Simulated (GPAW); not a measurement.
# Calculated records

Some values are withheld and marked by numbers in brackets.

```json
{"subject": "Screening of a field by a 7-layer slab of Ta(110)", "lattice_ang": [[2.3405, -1.655, 0.0], [2.3405, 1.655, 0.0], [0.0, 0.0, 30.0431]], "atoms": [["Ta", 0.0, 0.0, 0.2663], ["Ta", 0.5, 0.5, 0.3442], ["Ta", 0.0, 0.0, 0.4221], ["Ta", 0.5, 0.5, 0.5004], ["Ta", 1.0, 1.0, 0.5788], ["Ta", 0.5, 0.5, 0.6571], ["Ta", 0.0, 1.0, 0.7321]], "method": "GPAW, PAW setups; slab in vacuum (and 2 further levels or steps)", "program": "GPAW 26.7.0", "settings_of_one_run": "mode pw, cutoff 400 eV, PBE, k mesh (12, 12), fermi-dirac smearing, smearing width 0.1 eV, nbands 160, dipole on, probe 5.8 Å", "cost": "10 runs, 89 min in all on 1 thread of Intel Xeon 6975P-C (Granite Rapids), shared host (the runs of this entry)", "notes": "The in-plane lattice was kept as typed, which isn’t the functional’s own and leaves some strain; spin-orbit coupling and temperature are left out.", "results": {"work_function_upper_and_lower_face": "4.736 and 4.786 eV", "dipole_along_the_normal": "0.00203 e Å", "induced_dipole_per_field": "[1]", "out_of_plane_polarisability_per_area_alpha_eps_0_a": "18.3 Å"}}
```

Q: Give the missing entries.

[1] induced dipole per field (Ta(110)): 0.783 e Å per V/Å. The field induces 0.783 e Å per V/Å, a polarisable thickness α/(ε0 A) of 18.3 Å beside 14.0 Å between the outermost nuclei. A perfect conductor would give the distance between its two image planes; a dielectric of thickness t gives t(1 - 1/ε).

[Logs are printed without paths, hosts, clocks, repeated set-up lines and the standing remarks that a program may print on its own settings, such as how far it seeks lower states.]

[Hosts, paths, dates, database ids (printed as entryN), source tags and the programs' standing remarks are cut or masked in the printed files.]
